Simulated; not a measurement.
## SnO2 (1T monolayer): band gap by G0W0 on PBEsol

Wanted: the gap of SnO2 (1T monolayer) with a many-body correction, and the time that it takes.

Main program and level: unnamed code; PBEsol, then G0W0 on it, plane waves, PAW.

**1. The structure**

The cell holds 3 atoms: 1 Sn and 2 O. Cell: a = 3.191 Å, b = 3.191 Å, c = 27.200 Å, α = 90.0°, β = 90.0°, γ = 120.0°. Vacuum lies along c.

The structure was relaxed with PBEsol. The runs that relaxed it are not among those shown. The Coulomb interaction is cut off across the vacuum.

The logs state that the PAW files were generated under PBE.

**2. The PBEsol band structure**

Levels along a band path and on the mesh show where this functional puts the band edges.

This step: DFT, PBEsol, plane waves, PAW; PAW set soft_1.

input.yaml

```yaml
crystal:
  lattice:
    - [3.1913106965, 0.0, 0.0]
    - [-1.5956553482, 2.7637561345, 0.0]
    - [0.0, 0.0, 27.2]
  atoms:
    - { symbol: Sn, position: [0.0, 0.0, 0.5] }
    - { symbol: O, position: [0.3333333333, 0.6666666667, 0.5369635201] }
    - { symbol: O, position: [0.6666666667, 0.3333333333, 0.4630364799] }
  periodic: [true, true, false]
kpoints:
  mp_grid: { grid: [9, 9, 1] }
  band_path:
    path:
      - [0, 0, 0]
      - [0.5, 0, 0]
      - [0.3333333333333, 0.3333333333333, 0]
      - [0, 0, 0]
    npoints: 10
hamiltonian:
  xc: pbesol
  pseudopotentials: { kind: paw, paw: { folder: soft_1 }, xc_functional: pbe }
scf:
  occupations: { method: fermi_dirac, width: 0.02 }
  n_extra_bands: 5
output:
  eigenvalues: true
  write_density: true
  write_potential: true
  elf: true
  volumetric_format: npy
```

Started as:

```
$ dft run input.yaml --threads 4 --pin off --max-ram 17510MiB --backend cpu --events-out ev --progress --plain --runs-dir out
```

Numbers of over 12 decimals in the logs are rounded to 6 here.

The log of the run:

```text
scf.n_extra_bands = 5 over 13 filled bands (N_el = 26.0): the run solves 18 bands
Engine: dft, aarch64-unknown-linux-gnu
Pseudopotentials: kind: paw
Pseudopotential: Sn, paw, valence charge 14, recommended cutoff 420 eV (normal), soft_1/Sn.paw
Pseudopotential: O, paw, valence charge 6, recommended cutoff 420 eV (normal), soft_1/O.paw
Functional definition: PBEsol
  exchange = pbesol_x
  correlation = pbesol_c
Crystal: 3 atoms, lattice volume = 239.904 Å³
Basis set: ecut = 420 eV, 4759 PW (Γ)
Bands: 18, of which v1, the nominal top of the filled ones, is band 13 counted from 1 (12 counted from 0)
Symmetry: 12 space group operations
Space group: P-3m1 (ITA 164), of the structure as read, at distance tolerance 6.2e-5 Å
k-points: 12 of 81
Non-local potential: Sn, projectors of the file, l = 0: 2, l = 1: 2, l = 2: 2, l = 3: 1
Non-local potential: O, projectors of the file, l = 0: 2, l = 1: 2, l = 2: 1
PAW form: soft (Blöchl's): semilocal exchange-correlation on the pseudo side does not see the compensation charge
PAW frozen core: Sn, regenerated for the run's functional, and the local potential with it (the file was generated under x = pbe(κ = 0.804, μ = 0.219515), c = pbe(β = 0.066725))
PAW frozen core: O, regenerated for the run's functional, and the local potential with it (the file was generated under x = pbe(κ = 0.804, μ = 0.219515), c = pbe(β = 0.066725))
PAW one-centre angular grid: Sn, 590 points (default); XC on 64 Gauss nodes
PAW one-centre angular grid: O, 110 points (default); XC on 64 Gauss nodes
Initial density: superposition of atomic densities (neutral atoms: chi_scale 0, normalization atom)
Initial wavefunctions: pseudopotential atomic-orbital guess
Functional: x = pbesol(κ = 0.804, μ = 0.123457), c = pbesol(β = 0.046)
SCF iter   1: F=—  HF=-7073.687965 eV  |F-HF|=—  |Δ(HF+E_count)|=         —  Δρ=5.99e-2  dr2=9.17e0  ethr=3.10e-3  ⟨swp⟩=14.0  Hψ=2028  notcnv=0
preconditioner: auto → none  [insulator: Δε(μ)=4.438 eV  Ē_g=20.005 eV  σ=0.020 eV  W_gap=1.00  n_scr=16 (ndim 8)  ℏωp=12.2 eV  f_vac=0.798  D(μ)=0.00/eV (n_scr^D=0)  ε∞_Penn≈1.4]
SCF iter   2: F=—  HF=-7071.831676 eV  |F-HF|=—  |Δ(HF+E_count)|=    1.86e0  Δρ=4.28e-2  dr2=2.66e0  ethr=3.10e-3  ⟨swp⟩=5.5  Hψ=799  notcnv=0  defer=12
SCF iter   3: F=—  HF=-7071.090460 eV  |F-HF|=—  |Δ(HF+E_count)|=   7.41e-1  Δρ=9.77e-3  dr2=1.06e-1  ethr=3.10e-3  ⟨swp⟩=3.8  Hψ=634  notcnv=0  defer=12
SCF iter   4: F=—  HF=-7071.077599 eV  |F-HF|=—  |Δ(HF+E_count)|=   1.29e-2  Δρ=9.77e-4  dr2=1.71e-3  ethr=4.09e-4  ⟨swp⟩=3.8  Hψ=456  notcnv=0  defer=12
SCF iter   5: F=—  HF=-7071.076776 eV  |F-HF|=—  |Δ(HF+E_count)|=   8.23e-4  Δρ=3.31e-4  dr2=1.08e-4  ethr=6.56e-6  ⟨swp⟩=4.4  Hψ=622  notcnv=0  defer=12
SCF iter   6: F=—  HF=-7071.076775 eV  |F-HF|=—  |Δ(HF+E_count)|=   7.35e-7  Δρ=2.12e-4  dr2=5.83e-5  ethr=4.17e-7  ⟨swp⟩=2.9  Hψ=453  notcnv=0  defer=12
SCF iter   7: F=—  HF=-7071.076749 eV  |F-HF|=—  |Δ(HF+E_count)|=   2.63e-5  Δρ=6.17e-5  dr2=4.63e-6  ethr=2.24e-7  ⟨swp⟩=2.6  Hψ=402  notcnv=0  defer=12
SCF iter   8: F=—  HF=-7071.076747 eV  |F-HF|=—  |Δ(HF+E_count)|=   1.68e-6  Δρ=8.84e-6  dr2=1.33e-7  ethr=1.78e-8  ⟨swp⟩=2.6  Hψ=435  notcnv=0  defer=12
SCF iter   9: F=-7071.076747 eV  HF=-7071.076747 eV  |F-HF|=6.40e-10  |Δ(HF+E_count)|=   4.54e-8  Δρ=8.01e-7  dr2=1.00e-9  ethr=3.85e-10  ⟨swp⟩=16.4  Hψ=1118  notcnv=0
SCF 1 converged in 9 iterations: F = -7071.076747 eV  dr2 = 1.00e-9
  greatest PAW one-centre occupation: 0.996 electrons in one spin orbital (limit 2), on the Sn atom at site 0 (counted from 0), in its partial waves of l = 2
NSCF: frozen V_eff on 31 k-points
WARN: The output density's exchange-correlation potential varies sharply where the density is thin. Do not read a vacuum level from v_tot or v_xc, or from such a field of the output density. On a cell that repeats whose density bears no net charge and no dipole along the vacuum's axis use v_es (v_loc + v_h of the components); under efield.dipole_correction with no amplitude use v_es + v_field, which holds any externa [...]
SCF converged after 9 iterations
Free energy (F): -7071.076747 eV
Harris-Foulkes:  -7071.076747 eV  (|F-HF|=6.40e-10)
Internal energy: -7071.076747 eV  (E = F + TS)
E sigma→0 (E₀):  -7071.076747 eV
Fermi energy:    -6.980464 eV
--- Per-component energies (eV) ---
  E_band       = -505.223082
  E_kinetic    = 506.378021
  E_local      = -42023.279765  (includes V_loc(G=0)·N_el)
  E_nonlocal   = 252.487236
  E_hartree    = 20717.471462
  E_xc         = -265.193915
  E_vxc        = -260.956815  (∫ρ·V_xc dr)
  E_paw        = -4613.332566  (= ΣΔE_a)
  E_vpaw       = -414.795525  (= ΣTr[D̂ρ^β])
  E_aug_tail   = 0.001861  (compensation charges beyond the density's cutoff)
  E_ewald      = 18354.035504
  E_core_change = 0.355415  (= ΣΔE_core)
  E_smearing   = -0.000000  (= −TS)
  E_closure    = 0.000000  (closes the sum)
  Σ components = -7071.076747   (vs F -7071.076747, Δ=0.00e0)
--- Band table (eV; the first three rows and the last of 12) ---
  k-point 0: bands = [... 9 lower, -9.5918, -9.0955, -9.0955, -9.0143, -5.6039, -2.5698, -0.1656 (-0.1815°), -0.1552, ... 1 higher]
  k-point 1: bands = [... 9 lower, -9.9017, -9.4443, -8.9679, -8.7273, -5.0058, -2.1284, 0.0369 (0.0250°), 0.0841, ... 1 higher]
  k-point 2: bands = [... 9 lower, -10.4670, -9.6770, -8.8433, -8.5978, -3.8556, -1.3228, 0.4742 (0.4727°), 0.8343, ... 1 higher]
  k-point 11: bands = [... 9 lower, -12.0165, -11.0427, -8.5486, -8.5486, -1.8729, 1.5980, 2.0405, 2.0405, ... 1 higher]
  ° read free of the cell's end (the report's vacuum.weakly_bound_levels)
```

Wall time 2.4 s (4 threads of Arm Neoverse V1, shared host); peak memory 0.56 GiB; 8.4 s of CPU time.

The column dr2 measures how far the density is from self-consistency, as an energy; F and HF (Harris–Foulkes) agree once it is small.

This step gave:

```yaml
filled_bands: 13
gap: 2.796 eV
valence_top_at: k = (0.233, 0.233, 0.000)
conduction_bottom_at: Γ
least_direct_gap: 3.397 eV
cell_height: 27.2 Å
thickness_between_outer_atoms: 2.011 Å
ionisation_potential_top_face: 8.399 eV
electron_affinity_top_face: 5.604 eV
```

Over mesh and path the gap is 2.796 eV, from k = (0.233, 0.233, 0.000) to k = Γ. The least direct gap found is 3.397 eV, at k = (0.050, 0.000, 0.000). On the 9×9×1 mesh alone the same run gives 2.803 eV, so that mesh misses an edge of PBEsol: 2.803 − 2.796 = +0.007 eV. The program's warnings for this run: xc potential rough in thin density.

Electronic bands along the path, in eV, zero at the top of the highest nominally filled band:

```tsv
point	band 10	band 11	band 12	band 13	band 14	band 15	band 16	band 17
Γ	-1.19	-0.70	-0.70	-0.61	2.80	5.83	8.23	8.24
halfway	-2.21	-1.30	-0.42	-0.18	4.81	7.21	9.00	9.49
M	-2.96	-1.21	-0.36	-0.12	5.62	7.52	10.59	11.68
halfway	-3.37	-1.80	-0.37	-0.04	6.10	8.48	10.51	11.58
K	-3.62	-2.64	-0.15	-0.15	6.53	10.00	10.44	10.44
halfway	-2.50	-1.20	-0.67	-0.10	5.23	7.87	8.87	9.92
Γ	-1.19	-0.70	-0.70	-0.61	2.80	5.83	8.23	8.24
```

Valence density in the ca plane at fractional y = 0.000, with atoms of Sn within 0.2 Å of it. It is the smooth field of the valence electrons, not physical close to the nuclei.

Values in units of 1e0 e/Å³, 5 rows by 16 columns, each cell a mean:
```
0.0 0.0 0.0 0.0 0.0 0.0 0.0 0.3 5.1 1.4 0.0 0.0 0.0 0.0 0.0 0.0
0.0 0.0 0.0 0.0 0.0 0.0 0.0 0.2 0.5 0.3 0.1 0.0 0.0 0.0 0.0 0.0
0.0 0.0 0.0 0.0 0.0 0.0 0.0 0.3 0.3 0.4 0.1 0.0 0.0 0.0 0.0 0.0
0.0 0.0 0.0 0.0 0.0 0.0 0.0 0.2 1.1 0.5 0.1 0.0 0.0 0.0 0.0 0.0
0.0 0.0 0.0 0.0 0.0 0.0 0.0 0.3 7.4 2.0 0.0 0.0 0.0 0.0 0.0 0.0
```
Columns run along c (16.0 Å, from fractional 0.19 to 0.78 of the cell), rows up along a (3.2 Å). Atoms in or near the plane, at fractional coordinates: Sn at (0.50, 0.00).

ELF in the ca plane at fractional y = 0.000, with atoms of Sn within 0.2 Å of it. It is the smooth field of the valence electrons, not physical close to the nuclei.

Values, 5 rows by 16 columns, each cell a mean:
```
0.00 0.00 0.00 0.00 0.00 0.00 0.02 0.15 0.08 0.16 0.06 0.00 0.00 0.00 0.00 0.00
0.00 0.00 0.00 0.00 0.00 0.01 0.12 0.37 0.20 0.33 0.25 0.02 0.00 0.00 0.00 0.00
0.00 0.00 0.00 0.00 0.00 0.01 0.21 0.54 0.21 0.46 0.39 0.04 0.00 0.00 0.00 0.00
0.00 0.00 0.00 0.00 0.00 0.00 0.08 0.27 0.18 0.25 0.17 0.01 0.00 0.00 0.00 0.00
0.00 0.00 0.00 0.00 0.00 0.00 0.01 0.14 0.04 0.14 0.04 0.00 0.00 0.00 0.00 0.00
```
Columns run along c (16.0 Å, from fractional 0.19 to 0.78 of the cell), rows up along a (3.2 Å). Atoms in or near the plane, at fractional coordinates: Sn at (0.50, 0.00).

**3. G0W0 on the 6×6×1 mesh**

G0W0 replaces the xc potential by a self-energy built once from the orbitals of the start. Levels are corrected in the window of bands that the input names, at points of the mesh.

This step: G0W0 on PBEsol, plane waves, PAW; PAW set soft_1.

input.yaml, the sections that differ from step 2:

```yaml
kpoints:
  mp_grid: { grid: [6, 6, 1] }
scf:
  occupations: { method: fixed }
  convergence: { dr2_threshold: 1.0e-10 }
gw:
  n_empty_bands: 465
  ecut_chi: 90.0
  qp_bands: [v2, c2]
  qp_kpoints: band_edges
  screening: { model: contour_deformation }
# crystal, hamiltonian: as in step 2
# output: removed
```

The log of the run:

```text
[...]
Crystal: 3 atoms, lattice volume = 239.904 Å³
Basis set: ecut = 420 eV, 4759 PW (Γ)
Bands: 17, of which v1, the nominal top of the filled ones, is band 13 counted from 1 (12 counted from 0)
Symmetry: 12 space group operations
[...]
k-points: 7 of 36
[...]
SCF iter   1: F=—  HF=-7073.686852 eV  |F-HF|=—  |Δ(HF+E_count)|=         —  Δρ=6.00e-2  dr2=9.20e0  ethr=3.10e-3  ⟨swp⟩=6.9  Hψ=730  notcnv=0  defer=11
[...]
SCF iter  10: F=-7071.076332 eV  HF=-7071.076332 eV  |F-HF|=4.73e-11  |Δ(HF+E_count)|=  1.79e-10  Δρ=8.17e-8  dr2=1.24e-11  ethr=1.00e-12  ⟨swp⟩=18.0  Hψ=916  notcnv=0
SCF 1 converged in 10 iterations: F = -7071.076332 eV  dr2 = 1.24e-11
[...]
NSCF: frozen V_eff on 7 k-points
G₀W₀ screening: q 1/7
[... further progress lines ...]
SCF converged after 10 iterations
Free energy (F): -7071.076332 eV
[...]
Internal energy: -7071.076332 eV  (E = F + TS)
E sigma→0 (E₀):  -7071.076332 eV
Fermi energy:    -8.422911 eV
[...]
--- Band table (eV; the first three rows and the last of 7) ---
  k-point 0: bands = [... 9 lower, -9.5906, -9.0944, -9.0944, -9.0135, -5.6032, -2.5690, -0.1655, -0.1550]
  k-point 1: bands = [... 9 lower, -10.1737, -9.5852, -8.8953, -8.6514, -4.4384, -1.7047, 0.2463, 0.3979]
  k-point 2: bands = [... 9 lower, -10.9975, -9.6896, -8.7804, -8.5327, -3.0082, -1.0296, 1.1852, 1.9841]
  k-point 6: bands = [... 9 lower, -12.0156, -11.0417, -8.5476, -8.5476, -1.8720, 1.5988, 2.0414, 2.0414]
--- G₀W₀: contour deformation, 6 samples at zero and on the imaginary axis and 3 off it, 36 q-points, 465 empty bands' worth ---
  eigenvalues of the whole cell's RPA ε∞ on this k-mesh (on a slab, of 1 + 4πα/V) = 1.1044, 1.5857, 1.5857; static W/v taken at q = 0 is 0.752406
  bands read: the sum over 478 bands ends inside a degenerate multiplet in 1 slot, whose members it reads at an even weight; the widest, k=6: bands 478 to 479 (counted from 1) at 1/2 each
  gw.qp_kpoints: band_edges: 7 of 7 stored k-points solved, in 1 pass; an edge of the gap read off the rows below is read off those points alone
    ik  band        ε_KS         Σx   Σc(E_QP)       V_xc       Z   E_QP_lin       E_QP  E_QP is
     0    12     -9.0944   -26.5356     3.9714   -21.5327  0.7564   -10.1454   -10.1259  root
     0    13     -9.0135   -24.1482     4.4640   -18.4845  0.7439   -10.2475   -10.2131  root
     0    14     -5.6032   -13.3755    -2.3831   -17.0463  0.8197    -4.3010    -4.3156  root
     0    15     -2.5690    -9.5713    -3.2184   -14.1450  0.8290    -1.1922    -1.2138  root
     1    12     -8.8953   -26.2851     3.9299   -21.3580  0.7574    -9.9099    -9.8925  root
     1    13     -8.6514   -25.5274     4.5664   -19.8267  0.7453    -9.8132    -9.7856  root
     1    14     -4.4384   -14.3561    -2.6759   -18.5571  0.8075    -2.8862    -2.9134  root
     1    15     -1.7047    -9.1917    -3.4006   -13.9794  0.8226    -0.2935    -0.3177  root
     2    12     -8.7804   -26.2962     3.9234   -21.3677  0.7584    -9.8029    -9.7854  root
     2    13     -8.5327   -25.9961     4.6636   -20.1874  0.7448    -9.7061    -9.6778  root
     2    14     -3.0082   -14.6360    -3.3963   -19.8408  0.7966    -1.1487    -1.1997  root
     2    15     -1.0296    -7.5969    -3.7367   -12.6802  0.8304     0.3426     0.3170  root
     3    12     -8.7540   -26.3355     3.9274   -21.3946  0.7587    -9.7851    -9.7674  root
     3    13     -8.5218   -26.2005     4.6489   -20.3971  0.7456    -9.7053    -9.6762  root
     3    14     -2.7773   -13.6862    -3.5894   -19.0942  0.8051    -0.9080    -0.9587  root
     3    15     -0.8817    -8.4360    -3.8608   -13.7412  0.8223     0.5891     0.5628  root
     4    12     -9.0720   -25.6786     4.2018   -20.3663  0.7515   -10.2081   -10.1826  root
     4    13     -8.4997   -25.9375     4.6300   -20.1770  0.7454    -9.6572    -9.6302  root
     4    14     -3.1658   -14.9479    -3.2570   -19.9875  0.7940    -1.3340    -1.3832  root
     4    15     -0.5331    -8.2396    -3.6354   -13.2564  0.8141     0.8698     0.8483  root
     5    12     -8.8386   -25.8984     4.3359   -20.4482  0.7499    -9.9785    -9.9528  root
     5    13     -8.4229   -26.3119     4.5898   -20.6006  0.7471    -9.5704    -9.5445  root
     5    14     -2.3619   -14.6348    -3.7106   -20.2653  0.7913    -0.3778    -0.4421  root
     5    15      0.0317    -8.7305    -3.9912   -14.2258  0.8118     1.5705     1.5357  root
     6    12     -8.5476   -26.1851     4.5255   -20.5370  0.7477    -9.6963    -9.6702  root
     6    13     -8.5476   -26.1851     4.5255   -20.5370  0.7477    -9.6963    -9.6702  root
     6    14     -1.8720   -15.1059    -3.9145   -21.0335  0.7808     0.2163     0.1412  root
     6    15      1.5988    -8.5745    -4.4944   -14.6396  0.7760     3.1809     3.1695  root
```

Run time: 2.3 min. Hardware: 4 threads; peak memory 2.3 GiB.

This step gave:

| Quantity | Value |
| --- | --- |
| bands summed | 478 |
| plane waves in the screening matrix | 505 |
| q-points in the mesh | 36 |
| G0W0 gap over the corrected points | 5.229 eV |
| k of the valence top | 0.1667, 0.3333, 0 |
| k of the conduction bottom | 0, 0, 0 |
| starting gap on the mesh | 2.820 eV |
| Z at the valence top | 0.7471 |
| Z at the conduction bottom | 0.8197 |
| least direct G0W0 gap over the corrected points | 5.810 eV |

Over all 7 irreducible mesh points the G0W0 gap is 5.229 eV, from k = (0.167, 0.333, 0.000) to k = Γ. The PBEsol gap of this run on the mesh is 2.820 eV. The two states that bound the G0W0 gap lie that far apart at the start, so the correction of the gap is 5.229 − 2.820 = +2.409 eV. The start of this run differs from the step before in mesh (9×9×1 and 6×6×1).

Labels follow the order of the start: v1 is the top filled band, c1 the lowest empty one; levels that stay degenerate share a row, the window can cut a multiplet, doubted levels are not marked in this list, bands outside the window were not corrected, and the list may be a part of the corrected levels. Levels before and after the correction, in eV, zero at the valence-band top of each column:

```tsv
	conduction bottom	valence top
Kohn-Sham	2.82	0.00
G0W0	5.23	0.00
```

```tsv
	level	occupation	energy (eV)
Kohn-Sham	Γ v2	2	-0.671
Kohn-Sham	Γ v1	2	-0.591
Kohn-Sham	Γ c1	0	2.820
Kohn-Sham	Γ c2	0	5.854
Kohn-Sham	(0.167 0.333 0) v2	2	-0.416
Kohn-Sham	(0.167 0.333 0) v1	2	0.000
Kohn-Sham	(0.167 0.333 0) c1	0	6.061
Kohn-Sham	(0.167 0.333 0) c2	0	8.455
G0W0	Γ v2	2	-0.581
G0W0	Γ v1	2	-0.669
G0W0	Γ c1	0	5.229
G0W0	Γ c2	0	8.331
G0W0	(0.167 0.333 0) v2	2	-0.408
G0W0	(0.167 0.333 0) v1	2	0.000
G0W0	(0.167 0.333 0) c1	0	9.102
G0W0	(0.167 0.333 0) c2	0	11.080
```

The parts of the quasiparticle energy for the two states that bound the G0W0 gap, in eV on the run's own scale (QP = start + Σx + Σc − Vxc, with Σc at the quasiparticle energy):

```tsv
edge	k	band	start	Σx	Σc	Vxc	Z	QP
valence top	(0.167, 0.333, 0.000)	13	−8.423	−26.312	4.590	−20.601	0.747	−9.544
conduction bottom	Γ	14	−5.603	−13.376	−2.383	−17.046	0.820	−4.316
```

(Continued in part 2 of 2.)

[Paths, hosts, dates, memory and timing lines, banners, echoed tables and standing remarks are left out of the program output.]

[Logs are printed without paths, hosts, clocks, repeated set-up lines and the standing remarks that a program may print on its own settings, such as how far it seeks lower states.]

[Runs of the session that timed out or met a known fault of the program may be left out.]

[Cells called generated may have been cut or substituted from an entry of the Crystallography Open Database or the Materials Project.]

[Hosts, paths, dates, database ids (printed as entryN), source tags and the programs' standing remarks are cut or masked in the printed files.]
